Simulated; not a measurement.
**InS monolayer: modes against uniaxial strain along the armchair direction, normal to a, with the width clamped**

Wanted: the shifts of the zone-centre modes of InS monolayer with strain.

Main program and level: unnamed code; DFT PBEsol, scalar-relativistic, plane waves, PAW; PAW set soft_1.

## (1) Set-up

The cell holds 4 atoms: 2 In and 2 S. Its edges and angles: a = 3.950 Å, b = 3.950 Å, c = 33.700 Å, α = 90.0°, β = 90.0°, γ = 120.0°. Vacuum lies along c. The height across the vacuum is the one that the program set for its solve, not the one typed.

## (2) Bringing the structure to rest

Harmonic phonons are second derivatives at a point where the forces vanish, and they are wanted at zero stress, so atoms and cell are relaxed first. The program lengthens the typed cell of 22.0 Å along the normal to 33.7 Å, as its cut-off of the electrostatics needs, and moves no atom.

File input.yaml:

```yaml
crystal:
  lattice:
    - [3.95, 0.0, 0.0]
    - [-1.975, 3.4208, 0.0]
    - [0.0, 0.0, 22.0]
  atoms:
    - { symbol: In, position: [0.333333, 0.666667, 0.563636] }
    - { symbol: In, position: [0.333333, 0.666667, 0.436364] }
    - { symbol: S, position: [0.666667, 0.333333, 0.6125] }
    - { symbol: S, position: [0.666667, 0.333333, 0.3875] }
  periodic: [true, true, false]
kpoints:
  mp_grid: { grid: [9, 9, 1] }
hamiltonian:
  xc: pbesol
  pseudopotentials: { kind: paw, paw: { folder: soft_1 }, xc_functional: pbe }
scf:
  occupations: { method: gaussian, width: 0.02 }
output:
  forces: true
  stress: true
  eigenvalues: true
relax:
  adjacent_minimum: "off"
  f_tol: 0.005
  max_steps: 80
  cell: { stress_2d_tol: 0.02 }
```

Launch:

```sh
dft run input.yaml --threads 4 --pin off --max-ram 16384MiB --backend cpu --events-out ev --progress --plain --runs-dir out
```

Numbers of over 12 decimals in the logs are rounded to 6 here.

Log:

```text
Warning: crystal.periodic: the lattice vector that does not repeat stood 0.000° off the slab's normal, 22.000 Å along it as the deck builds it. The run solves the slab on a vector along the normal, 33.700 Å long, with every atom where it was (on the deck's vector they left 17.05 Å outside them, and the widest stretch free of ions among them is 2.80 Å). A fractional position that the run reports is one of the run's ce [...]
Warning: the atoms were moved onto the symmetric positions of the space group found under crystal.symmetry.tolerance 1.0e-5 (fractional; no operation is sought that the atoms, as they stand in a round, miss by more than twice it, and no atom is moved by as much as it), and the run uses the moved positions. Before a round's move an operation carried an atom to 3.95e-6 Å from where it should land, the largest such dist [...]
crystal.periodic: the lattice vector that does not repeat stood 0.000° off the slab's normal, 22.000 Å along it as the deck builds it. The run solves the slab on a vector along the normal, 33.700 Å long, with every atom where it was (on the deck's vector they left 17.05 Å outside them, and the widest stretch free of ions among them is 2.80 Å). A fractional position that the run reports is one of the run's cell, which [...]
Engine: dft, aarch64-unknown-linux-gnu
Pseudopotentials: kind: paw
Pseudopotential: In, paw, valence charge 13, recommended cutoff 420 eV (normal), soft_1/In.paw
Pseudopotential: S, paw, valence charge 6, recommended cutoff 420 eV (normal), soft_1/S.paw
Functional definition: PBEsol
  exchange = pbesol_x
  correlation = pbesol_c
Crystal: 4 atoms, lattice volume = 455.360 Å³
Basis set: ecut = 420 eV, 8981 PW (Γ), exchange–correlation on 54×54×480 points (8 copies of the dense FFT grid, shifted against one another)
Bands: 23, of which v1, the nominal top of the filled ones, is band 19 counted from 1 (18 counted from 0)
Symmetry: 12 space group operations
Space group: P-6m2 (ITA 187), of the structure as read, at distance tolerance 7.7e-5 Å
k-points: 12 of 81 (time reversal used)
Non-local potential: In, projectors of the file, l = 0: 2, l = 1: 2, l = 2: 2, l = 3: 1
Non-local potential: S, projectors of the file, l = 0: 2, l = 1: 2, l = 2: 1
PAW form: soft (Blöchl's): semilocal exchange-correlation on the pseudo side does not see the compensation charge
PAW frozen core: In, regenerated for the run's functional, and the local potential with it (the file was generated under x = pbe(κ = 0.804, μ = 0.219515), c = pbe(β = 0.066725))
PAW frozen core: S, regenerated for the run's functional, and the local potential with it (the file was generated under x = pbe(κ = 0.804, μ = 0.219515), c = pbe(β = 0.066725))
PAW one-centre angular grid: In, 590 points (default); XC on 64 Gauss nodes
PAW one-centre angular grid: S, 110 points (default); XC on 64 Gauss nodes
Initial density: superposition of atomic densities (neutral atoms: chi_scale 0, normalization atom)
Initial wavefunctions: pseudopotential atomic-orbital guess
Functional: x = pbesol(κ = 0.804, μ = 0.123457), c = pbesol(β = 0.046)
SCF iter   1: F=—  HF=-12823.504762 eV  |F-HF|=—  |Δ(HF+E_count)|=         —  Δρ=1.77e-2  dr2=2.72e0  ethr=3.10e-3  ⟨swp⟩=15.4  Hψ=2428  notcnv=0
preconditioner: auto → Resta (q_TF=auto, 1.804 Å⁻¹)  ε∞=1.7  [insulator: Δε(μ)=1.566 eV  Ē_g=13.025 eV  σ=0.020 eV  W_gap=1.00  n_scr=18 (ndim 8)  ℏωp=10.7 eV  f_vac=0.735  D(μ)=0.00/eV (n_scr^D=0)  ε∞_Penn≈1.7  vacuum switching on, ρ_ref=1.2e-2 e/Å³]
SCF iter   2: F=—  HF=-12822.829878 eV  |F-HF|=—  |Δ(HF+E_count)|=   6.75e-1  Δρ=8.69e-3  dr2=5.47e-1  ethr=3.10e-3  ⟨swp⟩=5.0  Hψ=848  notcnv=0
SCF iter   3: F=—  HF=-12822.752998 eV  |F-HF|=—  |Δ(HF+E_count)|=   7.69e-2  Δρ=4.31e-3  dr2=9.98e-2  ethr=1.44e-3  ⟨swp⟩=5.2  Hψ=729  notcnv=0
SCF iter   4: F=—  HF=-12822.742798 eV  |F-HF|=—  |Δ(HF+E_count)|=   1.02e-2  Δρ=1.92e-3  dr2=1.77e-2  ethr=2.63e-4  ⟨swp⟩=3.8  Hψ=649  notcnv=0
SCF iter   5: F=—  HF=-12822.740692 eV  |F-HF|=—  |Δ(HF+E_count)|=   2.11e-3  Δρ=4.25e-4  dr2=1.07e-3  ethr=4.66e-5  ⟨swp⟩=2.9  Hψ=534  notcnv=0
SCF iter   6: F=—  HF=-12822.740728 eV  |F-HF|=—  |Δ(HF+E_count)|=   3.62e-5  Δρ=9.80e-5  dr2=5.32e-5  ethr=2.81e-6  ⟨swp⟩=3.1  Hψ=659  notcnv=0
SCF iter   7: F=—  HF=-12822.740743 eV  |F-HF|=—  |Δ(HF+E_count)|=   1.50e-5  Δρ=3.31e-5  dr2=9.05e-6  ethr=1.40e-7  ⟨swp⟩=2.8  Hψ=562  notcnv=0
SCF iter   8: F=—  HF=-12822.740741 eV  |F-HF|=—  |Δ(HF+E_count)|=   1.48e-6  Δρ=5.72e-6  dr2=1.69e-7  ethr=2.38e-8  ⟨swp⟩=3.2  Hψ=680  notcnv=0
SCF iter   9: F=-12822.740741 eV  HF=-12822.740741 eV  |F-HF|=8.19e-9  |Δ(HF+E_count)|=   6.61e-8  Δρ=1.38e-6  dr2=1.03e-8  ethr=2.63e-10  ⟨swp⟩=10.8  Hψ=1808  notcnv=0
SCF 1 converged in 9 iterations: F = -12822.740741 eV  dr2 = 1.03e-8
  greatest PAW one-centre occupation: 0.982 electrons in one spin orbital (limit 2), on the In atom at site 1 (counted from 0), in its partial waves of l = 2
relax step   1: F+E_penalty+E_count = -12822.74074120 eV  Δ(F+E_penalty+E_count) = +0.000e0 eV  max|allowed force component| = 3.777e-1 eV/Å  Δτ_max = 0.0000 Å  P = -1.036 N/m  Ω = 455.360 Å³  fix = [c, alpha, beta]  reactions: c -0.000 N/m  (9 SCF iters, dr2 threshold 1.00e-7 eV, accepted)
Crystal: 4 atoms, lattice volume = 437.330 Å³
Basis set: ecut = 420 eV, 8657 PW (Γ), exchange–correlation on 54×54×480 points (8 copies of the dense FFT grid, shifted against one another)
Initial density: handed on by an earlier stage of this run
Initial wavefunctions: those handed on with the density
iter 1 solved again at ethr=1.21e-4 eV; its pass at ethr=3.10e-3 eV (dr2=4.58e-2 eV) is discarded
SCF iter   1: F=—  HF=-12822.800167 eV  |F-HF|=—  |Δ(HF+E_count)|=         —  Δρ=2.20e-3  dr2=4.68e-2  ethr=1.21e-4  ⟨swp⟩=2.6  Hψ=2544  notcnv=0
preconditioner: auto → Resta (q_TF=auto, 1.816 Å⁻¹)  ε∞=1.7  [insulator: Δε(μ)=1.828 eV  Ē_g=13.273 eV  σ=0.020 eV  W_gap=1.00  n_scr=18 (ndim 8)  ℏωp=10.9 eV  f_vac=0.737  D(μ)=0.00/eV (n_scr^D=0)  ε∞_Penn≈1.7  vacuum switching on, ρ_ref=1.3e-2 e/Å³]
SCF iter   2: F=—  HF=-12822.791800 eV  |F-HF|=—  |Δ(HF+E_count)|=   8.37e-3  Δρ=1.36e-3  dr2=1.62e-2  ethr=1.21e-4  ⟨swp⟩=4.5  Hψ=646  notcnv=0
SCF iter   3: F=—  HF=-12822.788745 eV  |F-HF|=—  |Δ(HF+E_count)|=   3.05e-3  Δρ=6.64e-4  dr2=2.76e-3  ethr=4.25e-5  ⟨swp⟩=4.6  Hψ=668  notcnv=0
SCF iter   4: F=—  HF=-12822.788131 eV  |F-HF|=—  |Δ(HF+E_count)|=   6.14e-4  Δρ=2.38e-4  dr2=3.27e-4  ethr=7.25e-6  ⟨swp⟩=2.5  Hψ=477  notcnv=0
SCF iter   5: F=—  HF=-12822.788102 eV  |F-HF|=—  |Δ(HF+E_count)|=   2.94e-5  Δρ=5.64e-5  dr2=1.20e-5  ethr=8.62e-7  ⟨swp⟩=3.0  Hψ=599  notcnv=0
[...]
relax step   2: F+E_penalty+E_count = -12822.78810288 eV  Δ(F+E_penalty+E_count) = -4.736e-2 eV  max|allowed force component| = 4.321e-1 eV/Å  Δτ_max = 0.1054 Å  P = -1.248 N/m  Ω = 437.330 Å³  energy of the carried Pulay correction = +5.026e-4 eV  fix = [c, alpha, beta]  reactions: c -0.000 N/m  (7 SCF iters, dr2 threshold 4.00e-7 eV, accepted)
Crystal: 4 atoms, lattice volume = 435.156 Å³
Basis set: ecut = 420 eV, 8597 PW (Γ), exchange–correlation on 54×54×480 points (8 copies of the dense FFT grid, shifted against one another)
iter 1 solved again at ethr=4.79e-6 eV; its pass at ethr=3.10e-3 eV (dr2=1.82e-3 eV) is discarded
SCF iter   1: F=—  HF=-12822.801479 eV  |F-HF|=—  |Δ(HF+E_count)|=         —  Δρ=6.87e-4  dr2=1.52e-3  ethr=4.79e-6  ⟨swp⟩=3.2  Hψ=2507  notcnv=0
preconditioner: auto → Resta (q_TF=auto, 1.817 Å⁻¹)  ε∞=1.7  [insulator: Δε(μ)=1.825 eV  Ē_g=13.317 eV  σ=0.020 eV  W_gap=1.00  n_scr=18 (ndim 8)  ℏωp=11.0 eV  f_vac=0.738  D(μ)=0.00/eV (n_scr^D=0)  ε∞_Penn≈1.7  vacuum switching on, ρ_ref=1.3e-2 e/Å³]
SCF iter   2: F=—  HF=-12822.801090 eV  |F-HF|=—  |Δ(HF+E_count)|=   3.89e-4  Δρ=3.34e-4  dr2=3.09e-4  ethr=4.00e-6  ⟨swp⟩=2.4  Hψ=417  notcnv=0
SCF iter   3: F=—  HF=-12822.801131 eV  |F-HF|=—  |Δ(HF+E_count)|=   4.08e-5  Δρ=1.09e-4  dr2=2.66e-4  ethr=8.12e-7  ⟨swp⟩=2.8  Hψ=543  notcnv=0
SCF iter   4: F=—  HF=-12822.801083 eV  |F-HF|=—  |Δ(HF+E_count)|=   4.71e-5  Δρ=3.59e-5  dr2=5.93e-6  ethr=7.01e-7  ⟨swp⟩=3.2  Hψ=475  notcnv=0
SCF iter   5: F=—  HF=-12822.801084 eV  |F-HF|=—  |Δ(HF+E_count)|=   8.80e-7  Δρ=9.87e-6  dr2=4.44e-7  ethr=1.56e-8  ⟨swp⟩=3.5  Hψ=721  notcnv=0
SCF iter   6: F=-12822.801084 eV  HF=-12822.801084 eV  |F-HF|=2.01e-8  |Δ(HF+E_count)|=   3.40e-8  Δρ=2.37e-6  dr2=2.62e-8  ethr=1.05e-9  ⟨swp⟩=10.4  Hψ=1700  notcnv=0
SCF 3 converged in 6 iterations: F = -12822.801084 eV  dr2 = 2.62e-8
relax step   3: F+E_penalty+E_count = -12822.80108434 eV  Δ(F+E_penalty+E_count) = -1.298e-2 eV  max|allowed force component| = 7.421e-2 eV/Å  Δτ_max = 0.0243 Å  P = -0.548 N/m  Ω = 435.156 Å³  energy of the carried Pulay correction = +5.646e-4 eV  fix = [c, alpha, beta]  reactions: c -0.000 N/m  (6 SCF iters, dr2 threshold 4.00e-7 eV, accepted)
[...]
relax step   4: F+E_penalty+E_count = -12822.80368811 eV  Δ(F+E_penalty+E_count) = -2.604e-3 eV  max|allowed force component| = 7.137e-3 eV/Å  Δτ_max = 0.0090 Å  P = +0.010 N/m  Ω = 431.329 Å³  energy of the carried Pulay correction = +6.744e-4 eV  fix = [c, alpha, beta]  reactions: c +0.000 N/m  (5 SCF iters, dr2 threshold 3.44e-7 eV, accepted)
[...]
relax step   5: F+E_penalty+E_count = -12822.80370321 eV  Δ(F+E_penalty+E_count) = -1.511e-5 eV  max|allowed force component| = 1.143e-4 eV/Å  Δτ_max = 0.0016 Å  P = -0.000 N/m  Ω = 431.324 Å³  energy of the carried Pulay correction = +6.745e-4 eV  fix = [c, alpha, beta]  reactions: c -0.000 N/m  (6 SCF iters, dr2 threshold 3.18e-9 eV, accepted)
Initial wavefunctions: pseudopotential atomic-orbital guess (no wavefunctions were taken with the density)
iter 1 solved again at ethr=1.28e-6 eV; its pass at ethr=3.10e-3 eV (dr2=4.88e-4 eV) is discarded
SCF iter   1: F=—  HF=-12822.803053 eV  |F-HF|=—  |Δ(HF+E_count)|=         —  Δρ=2.79e-5  dr2=7.40e-7  ethr=1.28e-6  ⟨swp⟩=4.6  Hψ=3511  notcnv=0
eigensolver tolerance schedule: the retry pair's looser diagonalisation over-reported the residual by 658.59 of it (diagonalisation noise at 0.38 of the residual, at the tolerance the schedule requests for it); recorded, not acted on — ethr = c·dr2/N_el stays at c = 1.0e-1
SCF iter   2: F=—  HF=-12822.803079 eV  |F-HF|=—  |Δ(HF+E_count)|=   2.62e-5  Δρ=1.36e-5  dr2=3.33e-7  ethr=1.95e-9  ⟨swp⟩=4.9  Hψ=919  notcnv=0
SCF iter   3: F=—  HF=-12822.803079 eV  |F-HF|=—  |Δ(HF+E_count)|=   1.23e-7  Δρ=5.97e-6  dr2=1.05e-7  ethr=8.76e-10  ⟨swp⟩=3.3  Hψ=527  notcnv=0
SCF iter   4: F=—  HF=-12822.803079 eV  |F-HF|=—  |Δ(HF+E_count)|=   3.76e-8  Δρ=2.35e-6  dr2=4.07e-8  ethr=2.76e-10  ⟨swp⟩=3.6  Hψ=574  notcnv=0
SCF iter   5: F=—  HF=-12822.803079 eV  |F-HF|=—  |Δ(HF+E_count)|=   5.61e-9  Δρ=6.50e-7  dr2=2.25e-9  ethr=1.07e-10  ⟨swp⟩=3.1  Hψ=577  notcnv=0
SCF iter   6: F=—  HF=-12822.803079 eV  |F-HF|=—  |Δ(HF+E_count)|=  2.78e-10  Δρ=7.41e-8  dr2=2.58e-11  ethr=5.92e-12  ⟨swp⟩=3.1  Hψ=564  notcnv=0
SCF iter   7: F=-12822.803079 eV  HF=-12822.803079 eV  |F-HF|=3.64e-11  |Δ(HF+E_count)|=  1.82e-11  Δρ=2.08e-8  dr2=8.79e-13  ethr=1.00e-12  ⟨swp⟩=10.2  Hψ=2375  notcnv=0
SCF 6 converged in 7 iterations: F = -12822.803079 eV  dr2 = 8.79e-13
relax step   6: F+E_penalty+E_count = -12822.80307939 eV  Δ(F+E_penalty+E_count) = +6.238e-4 eV  max|allowed force component| = 1.337e-4 eV/Å  Δτ_max = 0.0000 Å  P = -0.003 N/m  Ω = 431.324 Å³  fix = [c, alpha, beta]  reactions: c -0.000 N/m  stress off target by 3.36e-3 N/m on what of the cell is left free  SCF on the basis re-selected at this cell (its energy is not comparable with the rows above)  (7 SCF iters)
basis re-selected at this cell: Δ(F+E_penalty+E_count) = +6.238e-4 eV, ΔP = -0.003 N/m vs the last step (what re-selecting the basis moved, of the pressure what is left beyond the Pulay correction that the steps carried, after the strain that the cell walked since its last selection, with what the two solves' SCF thresholds leave and, on support functions, any second-order correction that the steps lacked; it is no m [...]
SCF converged after 7 iterations
Free energy (F): -12822.803079 eV
Harris-Foulkes:  -12822.803079 eV  (|F-HF|=3.64e-11)
Internal energy: -12822.803079 eV  (E = F + TS)
E sigma→0 (E₀):  -12822.803079 eV
Fermi energy:    -5.463629 eV
--- Per-component energies (eV) ---
  E_band       = -596.375394
  E_kinetic    = 647.688626
  E_local      = -66135.352921  (includes V_loc(G=0)·N_el)
  E_nonlocal   = 726.830411
  E_hartree    = 32541.079088
  E_xc         = -458.020465
  E_vxc        = -342.618140  (∫ρ·V_xc dr)
  E_paw        = -9461.402480  (= ΣΔE_a)
  E_vpaw       = -575.081830  (= ΣTr[D̂ρ^β])
  E_aug_tail   = 0.000277  (compensation charges beyond the density's cutoff)
  E_ewald      = 29315.778679
  E_core_change = 0.595706  (= ΣΔE_core)
  E_smearing   = -0.000000  (= −TS)
  E_closure    = -0.000000  (closes the sum)
  Σ components = -12822.803079   (vs F -12822.803079, Δ=0.00e0)
--- Forces (eV/Å), atoms counted from 1 ---
  atom   1  In     0.00000000    -0.00000000     0.00005845
  atom   2  In     0.00000000    -0.00000000    -0.00005845
  atom   3  S      0.00000000     0.00000000     0.00013375
  atom   4  S      0.00000000     0.00000000    -0.00013375
  max |Σ_I F_I| component: 1.67e-16 eV/Å
--- 2D stress c σ (N/m, compression-positive) ---
       -0.003359       0.000000       0.000000
        0.000000      -0.003359      -0.000000
        0.000000      -0.000000      -0.000000
  P = ½ c Tr σ = -0.0034 N/m
--- Band table (eV; the first three rows and the last of 12) ---
  k-point 0: bands = [... 15 lower, -7.1122, -7.0471, -7.0471, -6.5023, -4.5213, -3.1513, -0.7777, -0.7777]
  k-point 1: bands = [... 15 lower, -7.6287, -7.2578, -7.1766, -6.4352, -3.9981, -2.5920, -1.4607, -0.6615]
  k-point 2: bands = [... 15 lower, -8.2563, -7.5942, -7.4780, -6.4234, -3.3882, -2.9188, -1.3081, -1.1093]
  k-point 11: bands = [... 15 lower, -9.4649, -8.2480, -7.8164, -7.3219, -3.7404, -2.7766, -2.1574, -1.1434]
--- Relaxed structure (5 steps of the walk, 5 accepted, 1 SCFs on fresh bases) ---
  F+E_penalty+E_count = -12822.80307939 eV   max|allowed force component| = 1.337e-4 eV/Å   (the final SCF, on the basis selected at the relaxed cell)
  cell:  # Å, volume = 431.3244 Å³
    - [3.844340, 0.0, 0]
    - [-1.922170, 3.329296, 0]
    - [0, 0, 33.7]
  atoms:
    - { symbol: In, position: [0.333333, 0.666667, 0.367617] }
    - { symbol: In, position: [0.333333, 0.666667, 0.285202] }
    - { symbol: S, position: [0.666667, 0.333333, 0.402858] }
    - { symbol: S, position: [0.666667, 0.333333, 0.249961] }
```

The job ended after 23 s (4 threads of Arm Neoverse V1, shared host; peak memory 0.72 GiB; 86 s of CPU time).

The steps of the relaxation:

```tsv
step	energy less that of the first step (eV)	largest force component (eV/Å)	volume (Å³)
1	0.0000	0.3777	455.36
2	-0.0474	0.4321	437.33
3	-0.0603	0.0742	435.16
4	-0.0629	0.0071	431.33
5	-0.0630	0.0001	431.32
6*	-0.0623	0.0001	431.32
```

Relaxation steps marked * repeat the geometry before them on a plane-wave basis chosen anew for their cell, so energy and pressure can jump there.

The run keeps the 12 symmetry operations that it works with, so distortions that break them were not tested.

```tsv
cell as run	before	after	change
a (Å)	3.950	3.844	-2.7 %
b (Å)	3.950	3.844	-2.7 %
```

The atoms that moved most (Å, along periodic axes as changes of fractional coordinates times the final cell, across vacuum about the mean position):

```tsv
atom	dx	dy	dz	length
S4	0.000	0.000	-0.101	0.101
S3	0.000	0.000	0.101	0.101
In2	0.000	0.000	0.011	0.011
In1	0.000	0.000	-0.011	0.011
```

Final coordinates:

```cif
data_structure
_symmetry_space_group_name_H-M 'P 1'
_symmetry_Int_Tables_number 1
_cell_length_a 3.8443
_cell_length_b 3.8443
_cell_length_c 33.7000
_cell_angle_alpha 90.000
_cell_angle_beta 90.000
_cell_angle_gamma 120.000
_cell_volume 431.32
loop_
_atom_site_label
_atom_site_type_symbol
_atom_site_fract_x
_atom_site_fract_y
_atom_site_fract_z
_atom_site_occupancy
In1 In 0.33333 0.66667 0.36762 1
In2 In 0.33333 0.66667 0.28520 1
S3 S 0.66667 0.33333 0.40286 1
S4 S 0.66667 0.33333 0.24996 1
```

Numbers from this step:

| Item | Value |
| --- | --- |
| gap on the k-mesh | 1.885 eV |
| area per atom | 3.2 Å² |

The relaxation ends with a largest force component of 1.3e-4 eV/Å.

[end of part 1 of 3]

[Logs are printed without paths, hosts, clocks, repeated set-up lines and the standing remarks that a program may print on its own settings, such as how far it seeks lower states.]

[Hosts, paths, dates, database ids (printed as entryN), source tags and the programs' standing remarks are cut or masked in the printed files.]
